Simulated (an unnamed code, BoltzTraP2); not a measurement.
## Strain and the band edges of KScTe2 (invented, CuAu-ordered zincblende type)

Aim: how do the band edges of KScTe2 (invented, CuAu-ordered zincblende type) move and split under small strains? The cell was relaxed beforehand at this level; its volume lies 22.3 % under that of the starting entry.

Main program and level: unnamed code; DFT LDA, scalar-relativistic, plane waves, PAW.

## (1) Set-up

Symmetry: P-4m2, No. 115, tetragonal system. Conventional cell: a = 4.523 Å, b = 4.523 Å, c = 7.972 Å, α = 90.00°, β = 90.00°, γ = 90.00°. K has 4 Te at 3.33 Å nearest. Sc has 4 Te at 2.74 Å nearest. Te has 2 Sc at 2.74 Å and 2 K at 3.33 Å nearest. Farther neighbours and most contacts between anions are not listed.

## (2) Tight relaxation

The runs that follow take small differences, which need a base closer to rest than an ordinary relaxation gives.

input.yaml reads:

```yaml
crystal:
  lattice:
    - [4.5234738836, 0.0, 0.0]
    - [0.0, 4.5234738836, 0.0]
    - [0.0, 0.0, 7.9720052856]
  atoms:
    - { symbol: K, position: [0.0, 0.0, 0.0] }
    - { symbol: Sc, position: [0.5, 0.5, 0.5] }
    - { symbol: Te, position: [0.0, 0.5, 0.3057949497] }
    - { symbol: Te, position: [0.5, 0.0, 0.6942050503] }
kpoints:
  mp_grid: { grid: [6, 6, 4] }
hamiltonian:
  xc: lda
scf:
  occupations: { method: fixed }
output:
  forces: true
  stress: true
  eigenvalues: true
  write_density: true
  write_potential: true
  elf: true
  volumetric_format: npy
relax:
  adjacent_minimum: "off"
  f_tol: 0.001
  max_steps: 60
  cell: { stress_tol: 0.01 }
```

Command:

```bash
$ dft run input.yaml --threads 2 --pin off --max-ram 5120MiB --backend cpu --events-out ev --progress --plain --runs-dir out
```

Numbers of over 12 decimals in the logs are rounded to 6 here.

What it wrote:

```text
Engine: dft, aarch64-unknown-linux-gnu
Pseudopotentials: kind: paw
Pseudopotential: K, paw, valence charge 9, recommended cutoff 420 eV (normal), K.paw
Pseudopotential: Sc, paw, valence charge 11, recommended cutoff 420 eV (normal), Sc.paw
Pseudopotential: Te, paw, valence charge 16, recommended cutoff 420 eV (normal), Te.paw
Functional definition: SPW92
  exchange = slater_x
[...]
F+E_penalty+E_count = -17243.56908414 eV   max|allowed force component| = 6.627e-4 eV/Å   (the final SCF, on the basis selected at the relaxed cell)
  cell:  # Å, volume = 163.0505 Å³
    - [4.521510, 0.0, 0]
    - [0.0, 4.521510, 0.0]
    - [0, 0.0, 7.975446]
  atoms:
    - { symbol: K, position: [0, 0.0, 0] }
    - { symbol: Sc, position: [0.5, 0.5, 0.500000] }
    - { symbol: Te, position: [0, 0.5, 0.305783] }
    - { symbol: Te, position: [0.5, 0.0, 0.694217] }
[key lines of the parts left out:]
SCF converged after 6 iterations
Free energy (F): -17243.569084 eV
Fermi energy:    3.820077 eV
P = ⅓ Tr σ = 0.0027 GPa (0.027 kbar)
```

Run time: 26 s. Hardware: 2 threads of Arm Neoverse V2, shared host; peak memory 0.45 GiB; 52 s of CPU time.

Little changed from the start: no atom moved by 0.005 Å and no cell edge by 0.1 %.

Numbers from this step:

```
free energy                         : -17243.5691 eV
pressure                            : 0.002670 GPa
energy per atom                     : -4310.8923 eV
volume per atom                     : 40.76 Å³
VBM k                               : 0, 0, 0
CBM k                               : -0.5, -0.5, 0
gap on the ground-state mesh        : 1.758 eV
direct gap on the ground-state mesh : 2.092 eV
```

## (3) Effective masses

The curvature is taken from levels at small steps around each extremum, in 13 directions and at two step lengths.

input.yaml reads:

```yaml
crystal:
  lattice:
    - [4.5215102963, 0.0, 0.0]
    - [0.0, 4.5215102963, 0.0]
    - [0.0, 0.0, 7.9754461903]
  atoms:
    - { symbol: K, position: [0.0, 0.0, 0.0] }
    - { symbol: Sc, position: [0.5, 0.5, 0.5] }
    - { symbol: Te, position: [0.0, 0.5, 0.3057831796] }
    - { symbol: Te, position: [0.5, 0.0, 0.6942168204] }
kpoints:
  mp_grid: { grid: [6, 6, 4] }
hamiltonian:
  xc: lda
scf:
  occupations: { method: gaussian, width: 0.01 }
  n_extra_bands: 10
output:
  eigenvalues: true
  eigenstates:
    kpoints:
      - [-0.5, -0.5, 0.0]
      - [-0.494243034, -0.5, 0.0]
      - [-0.5, -0.494243034, 0.0]
      - [-0.5, -0.5, 0.010154653]
      - [-0.495929211, -0.495929211, 0.0]
      - [-0.495929211, -0.504070789, 0.0]
      - [-0.495929211, -0.5, 0.007180424]
      - [-0.495929211, -0.5, -0.007180424]
      [... 151 more points cut here ...]
checkpoint:
  read: start.run
  write: ck
  compress: false
  write_wavefunctions: false
  write_every: 100000
```

What it wrote:

```text
[...]
Crystal: 4 atoms, lattice volume = 163.050 Å³
Basis set: ecut = 420 eV, 3195 PW (Γ)
Bands: 36, of which v1, the nominal top of the filled ones, is band 26 counted from 1 (25 counted from 0)
Symmetry: 8 space group operations
[...]
k-points: 30 of 144 (time reversal used)
[...]
--- Band table (eV; the first three rows and the last of 30) ---
  k-point 0: bands = [... 22 lower, 2.7070, 2.7102, 3.8201, 3.8201, 5.9711, 6.1651, 6.4766, 6.6722, ... 6 higher]
  k-point 1: bands = [... 22 lower, 2.7087, 2.7087, 3.8127, 3.8127, 5.9550, 6.1653, 6.3306, 7.2759, ... 6 higher]
  k-point 2: bands = [... 22 lower, 2.7105, 2.7105, 3.8054, 3.8054, 5.9251, 6.1656, 6.3615, 7.8601, ... 6 higher]
  k-point 29: bands = [... 22 lower, 2.3212, 3.0666, 3.0666, 3.1350, 5.5878, 5.5878, 6.1836, 6.2928, ... 6 higher]
[key lines of the parts left out:]
SCF converged after 2 iterations
Free energy (F): -17243.569084 eV
Fermi energy:    4.699197 eV
```

Wall time 37 s (2 threads); peak memory 0.68 GiB; 74 s of CPU time.

This step gave:

| Quantity | Value |
| --- | --- |
| gap | 1.758 eV |
| least direct gap at the extrema | 2.092 eV |

Principal masses from central differences at 0.008 and 0.03 1/Å; none where several bands meet, where no mass tensor could be fitted or where the gap at the point is too small for a parabola. Band extrema:

```csv
band,point,k1,k2,k3,valleys in the zone,degeneracy,E - E_VBM (eV),direct gap there (eV),m1 (m_e),m2 (m_e),m3 (m_e),DOS mass of one valley (m_e),conductivity mass (m_e),non-parabolicity (1/eV)
conduction,M,-0.5,-0.5,0,1,2,1.758,2.092,-,-,-,-,-,-
conduction,Z,0,0,-0.5,1,1,2.105,2.12,2.41,2.41,4.09,2.87,2.79,-
valence,Γ,0,0,0,1,2,0,2.151,-,-,-,-,-,-
```

The refined gap is 1.758 eV, within a few meV of the value on the ground-state mesh. Spin–orbit coupling is left out, and with these heavy atoms it can move the edges and change the masses.

## (4) Strained cell: uniform, +0.5 %

Uniform scaling of the cell gives the volume potentials and the stiffness against it.

The cell differs from the one that the last finished run ended in (a 4.522 → 4.544 Å, b 4.522 → 4.544 Å, c 7.975 → 8.015 Å).

input.yaml reads:

```yaml
crystal:
  lattice:
    - [4.5441178478, 0.0, 0.0]
    - [0.0, 4.5441178478, 0.0]
    - [0.0, 0.0, 8.0153234212]
  atoms:
    - { symbol: K, position: [0.0, 0.0, 0.0] }
    - { symbol: Sc, position: [0.5, 0.5, 0.5] }
    - { symbol: Te, position: [0.0, 0.5, 0.3057831796] }
    - { symbol: Te, position: [0.5, 0.0, 0.6942168204] }
kpoints:
  mp_grid: { grid: [6, 6, 4] }
hamiltonian:
  xc: lda
scf:
  occupations: { method: gaussian, width: 0.01 }
  n_extra_bands: 8
output:
  forces: true
  stress: true
  eigenvalues: true
  eigenstates: { kpoints: [[0.5, 0.5, 0.0], [0.0, 0.0, 0.5], [0.0, 0.0, 0.0]] }
  write_potential: true
  volumetric_format: npy
relax:
  adjacent_minimum: "off"
  f_tol: 0.002
  max_steps: 30
```

What it wrote:

```text
[...]
k-point 29: bands = [... 22 lower, 2.2133, 2.9507, 2.9507, 3.0405, 5.4667, 5.4667, 6.0312, 6.1545, ... 4 higher]
--- Relaxed structure (3 steps of the walk, 3 accepted, 0 SCFs on fresh bases) ---
  F+E_penalty+E_count = -17243.56649093 eV   max|allowed force component| = 9.798e-7 eV/Å
  atoms:
    - { symbol: K, position: [0, 0.0, 0] }
    - { symbol: Sc, position: [0.5, 0.5, 0.5] }
    - { symbol: Te, position: [0, 0.5, 0.307163] }
    - { symbol: Te, position: [0.5, 0.0, 0.692837] }
[key lines of the parts left out:]
SCF converged after 5 iterations
Free energy (F): -17243.566491 eV
Fermi energy:    4.576596 eV
P = ⅓ Tr σ = -0.3359 GPa (-3.359 kbar)
```

Wall time 20 s (2 threads); peak memory 0.46 GiB; 39 s of CPU time.

Relaxation path:

```csv
step,energy less that of the first step (eV),largest force component (eV/Å)
1,0.0000,0.0654
2,-0.0007,0.0178
3,-0.0007,0.0000
```

Forces are held to the 8 operations that the run works with; a distortion that breaks them can't arise in this run.

The atoms that moved most (Å):

```csv
atom,dx,dy,dz,length
Te4,0.000,0.000,-0.011,0.011
Te3,0.000,0.000,0.011,0.011
```

The relaxed structure:

```xyz
4
Lattice="4.5441 0.0000 0.0000 0.0000 4.5441 0.0000 0.0000 0.0000 8.0153" Properties=species:S:1:pos:R:3 pbc="T T T"
K     0.0000    0.0000    0.0000
Sc    2.2721    2.2721    4.0077
Te    0.0000    2.2721    2.4620
Te    2.2721    0.0000    5.5533
```

From the run's Fermi level; bands 1 to 26 are filled. Levels at the listed points:

```csv
k1,k2,k3,band 24 (eV),band 25 (eV),band 26 (eV),band 27 (eV),band 28 (eV),band 29 (eV)
0.5,0.5,0,-1.625,-1.625,-1.2,0.8801,0.8801,1.423
0,0,0.5,-1.992,-0.8931,-0.8931,1.218,1.447,1.661
0,0,0,-1.981,-0.8801,-0.8801,1.263,1.446,1.738
```

The pressure is -0.34 GPa.

## (5) Strained cell: uniform, -0.5 %

The opposite sign, so that central differences cancel the even orders.

The cell differs from the one that the last finished run ended in (a 4.544 → 4.499 Å, b 4.544 → 4.499 Å, c 8.015 → 7.936 Å).

Edit input.yaml of step 4 so:

```diff
@@ -2,5 +2,5 @@
   lattice:
-    - [4.5441178478, 0.0, 0.0]
-    - [0.0, 4.5441178478, 0.0]
-    - [0.0, 0.0, 8.0153234212]
+    - [4.4989027448, 0.0, 0.0]
+    - [0.0, 4.4989027448, 0.0]
+    - [0.0, 0.0, 7.9355689593]
   atoms:
```

What it wrote:

```text
[...]
Crystal: 4 atoms, lattice volume = 160.617 Å³
Basis set: ecut = 420 eV, 3139 PW (Γ)
Bands: 34, of which v1, the nominal top of the filled ones, is band 26 counted from 1 (25 counted from 0)
Symmetry: 8 space group operations
[...]
k-points: 30 of 144 (time reversal used)
[...]
k-point 29: bands = [... 22 lower, 2.4314, 3.1857, 3.1857, 3.2319, 5.7113, 5.7113, 6.3396, 6.4345, ... 4 higher]
--- Relaxed structure (4 steps of the walk, 4 accepted, 0 SCFs on fresh bases) ---
  F+E_penalty+E_count = -17243.56633146 eV   max|allowed force component| = 7.510e-5 eV/Å
  atoms:
    - { symbol: K, position: [0, 0.0, 0] }
    - { symbol: Sc, position: [0.5, 0.5, 0.500000] }
    - { symbol: Te, position: [0, 0.5, 0.304405] }
    - { symbol: Te, position: [0.5, 0.0, 0.695595] }
[key lines of the parts left out:]
SCF converged after 2 iterations
Free energy (F): -17243.566331 eV
Fermi energy:    4.824579 eV
P = ⅓ Tr σ = 0.3654 GPa (3.654 kbar)
```

Run time: 24 s. Hardware: 2 threads; peak memory 0.46 GiB.

The steps of the relaxation:

```csv
step,energy less that of the first step (eV),largest force component (eV/Å)
1,0.0000,0.0696
2,-0.0007,0.0248
3,-0.0008,0.0001
4,-0.0008,0.0001
```

Forces are held to the 8 operations that the run works with; a distortion that breaks them can't arise in this run.

The atoms that moved most (Å):

```csv
atom,dx,dy,dz,length
Te3,0.000,0.000,-0.011,0.011
Te4,0.000,0.000,0.011,0.011
```

Final coordinates:

```xyz
4
Lattice="4.4989 0.0000 0.0000 0.0000 4.4989 0.0000 0.0000 0.0000 7.9356" Properties=species:S:1:pos:R:3 pbc="T T T"
K     0.0000    0.0000    0.0000
Sc    2.2495    2.2495    3.9678
Te    0.0000    2.2495    2.4156
Te    2.2495    0.0000    5.5199
```

From the run's Fermi level; bands 1 to 26 are filled. Levels at the listed points:

```csv
k1,k2,k3,band 24 (eV),band 25 (eV),band 26 (eV),band 27 (eV),band 28 (eV),band 29 (eV)
0.5,0.5,0,-1.639,-1.639,-1.226,0.8778,0.8778,1.484
0,0,0.5,-1.986,-0.8944,-0.8944,1.234,1.486,1.662
0,0,0,-1.99,-0.8778,-0.8778,1.28,1.486,1.817
```

The pressure is 0.37 GPa.

## (6) Strained cell: along x, +0.5 %

A stretch along x gives the potentials and stresses for that axis.

The cell differs from the one that the last finished run ended in (a 4.499 → 4.544 Å, b 4.499 → 4.522 Å, c 7.936 → 7.975 Å).

Edit input.yaml of step 5 so:

```diff
@@ -2,5 +2,5 @@
   lattice:
-    - [4.4989027448, 0.0, 0.0]
-    - [0.0, 4.4989027448, 0.0]
-    - [0.0, 0.0, 7.9355689593]
+    - [4.5441178478, 0.0, 0.0]
+    - [0.0, 4.5215102963, 0.0]
+    - [0.0, 0.0, 7.9754461903]
   atoms:
```

What it wrote:

```text
[...]
Crystal: 4 atoms, lattice volume = 163.866 Å³
Basis set: ecut = 420 eV, 3231 PW (Γ)
Bands: 34, of which v1, the nominal top of the filled ones, is band 26 counted from 1 (25 counted from 0)
Symmetry: 4 space group operations
[...]
k-points: 48 of 144 (time reversal used)
[...]
--- Relaxed structure (4 steps of the walk, 4 accepted, 0 SCFs on fresh bases) ---
  F+E_penalty+E_count = -17243.56871056 eV   max|allowed force component| = 1.487e-3 eV/Å
  atoms:
    - { symbol: K, position: [0.0, 0, -0.000261124] }
    - { symbol: Sc, position: [0.5, 0.500000, 0.499501] }
    - { symbol: Te, position: [0.0, 0.500000, 0.306697] }
    - { symbol: Te, position: [0.5, 0, 0.694063] }
[key lines of the parts left out:]
SCF converged after 3 iterations
Free energy (F): -17243.568711 eV
Fermi energy:    4.661352 eV
P = ⅓ Tr σ = -0.1033 GPa (-1.033 kbar)
```

Elapsed: 38 s, on 2 threads; peak memory 0.52 GiB.

Step by step:

```csv
step,energy less that of the first step (eV),largest force component (eV/Å)
1,0.0000,0.0598
2,-0.0002,0.0490
3,-0.0003,0.0015
4,-0.0003,0.0015
```

Forces are held to the 4 operations that the run works with; a distortion that breaks them can't arise in this run.

Final coordinates:

```cif
data_structure
_symmetry_space_group_name_H-M 'P 1'
_symmetry_Int_Tables_number 1
_cell_length_a 4.5441
_cell_length_b 4.5215
_cell_length_c 7.9754
_cell_angle_alpha 90.000
_cell_angle_beta 90.000
_cell_angle_gamma 90.000
_cell_volume 163.87
loop_
_atom_site_label
_atom_site_type_symbol
_atom_site_fract_x
_atom_site_fract_y
_atom_site_fract_z
_atom_site_occupancy
K1 K 0.00000 0.00000 0.99974 1
Sc2 Sc 0.50000 0.50000 0.49950 1
Te3 Te 0.00000 0.50000 0.30670 1
Te4 Te 0.50000 0.00000 0.69406 1
```

From the run's Fermi level; bands 1 to 26 are filled. Levels at the listed points:

```csv
k1,k2,k3,band 24 (eV),band 25 (eV),band 26 (eV),band 27 (eV),band 28 (eV),band 29 (eV)
0.5,0.5,0,-1.639,-1.626,-1.209,0.8711,0.8765,1.432
0,0,0.5,-1.987,-0.92,-0.8853,1.218,1.452,1.668
0,0,0,-1.99,-0.9061,-0.8711,1.268,1.452,1.763
```

## (7) Strained cell: along x, -0.5 %

The same strain reversed: the difference of the two runs gives the linear term.

The cell differs from the one that the last finished run ended in (a 4.544 → 4.499 Å).

Edit input.yaml of step 6 so:

```diff
@@ -2,3 +2,3 @@
   lattice:
-    - [4.5441178478, 0.0, 0.0]
+    - [4.4989027448, 0.0, 0.0]
     - [0.0, 4.5215102963, 0.0]
```

What it wrote:

```text
[...]
Crystal: 4 atoms, lattice volume = 162.235 Å³
Basis set: ecut = 420 eV, 3191 PW (Γ)
Bands: 34, of which v1, the nominal top of the filled ones, is band 26 counted from 1 (25 counted from 0)
Symmetry: 4 space group operations
[...]
k-points: 48 of 144 (time reversal used)
[...]
k-point 47: bands = [... 22 lower, 2.3597, 3.0987, 3.1122, 3.1651, 5.6281, 5.6333, 6.2419, 6.3449, ... 4 higher]
--- Relaxed structure (4 steps of the walk, 4 accepted, 0 SCFs on fresh bases) ---
  F+E_penalty+E_count = -17243.56870547 eV   max|allowed force component| = 1.452e-3 eV/Å
  atoms:
    - { symbol: K, position: [0.0, 0.0, 0.000271704] }
    - { symbol: Sc, position: [0.5, 0.5, 0.500495] }
    - { symbol: Te, position: [0.0, 0.5, 0.304845] }
    - { symbol: Te, position: [0.5, 0.0, 0.694388] }
[key lines of the parts left out:]
SCF converged after 3 iterations
Free energy (F): -17243.568705 eV
Fermi energy:    4.752611 eV
P = ⅓ Tr σ = 0.1086 GPa (1.086 kbar)
```

Elapsed: 37 s, on 2 threads; peak memory 0.51 GiB.

The steps of the relaxation:

```csv
step,energy less that of the first step (eV),largest force component (eV/Å)
1,0.0000,0.0635
2,-0.0002,0.0531
3,-0.0004,0.0014
4,-0.0004,0.0015
```

Forces are held to the 4 operations that the run works with; a distortion that breaks them can't arise in this run.

Final coordinates:

```
K Sc Te
1.0
     4.49890    0.00000    0.00000
     0.00000    4.52151    0.00000
     0.00000    0.00000    7.97545
K Sc Te
1 1 2
Direct
  0.00000 0.00000 0.00027
  0.50000 0.50000 0.50050
  0.00000 0.50000 0.30485
  0.50000 0.00000 0.69439
```

From the run's Fermi level; bands 1 to 26 are filled. Levels at the listed points:

```csv
k1,k2,k3,band 24 (eV),band 25 (eV),band 26 (eV),band 27 (eV),band 28 (eV),band 29 (eV)
0.5,0.5,0,-1.654,-1.641,-1.233,0.8665,0.8719,1.459
0,0,0.5,-1.981,-0.9175,-0.8821,1.218,1.466,1.642
0,0,0,-1.985,-0.9022,-0.8665,1.26,1.465,1.776
```

[end of part 1 of 2]

[Launcher and loader lines and one remark on files are left out of these logs.]

[Logs are printed without paths, hosts, clocks, repeated set-up lines and the standing remarks that a program may print on its own settings, such as how far it seeks lower states.]

[Hosts, paths, dates, database ids (printed as entryN), source tags and the programs' standing remarks are cut or masked in the printed files.]
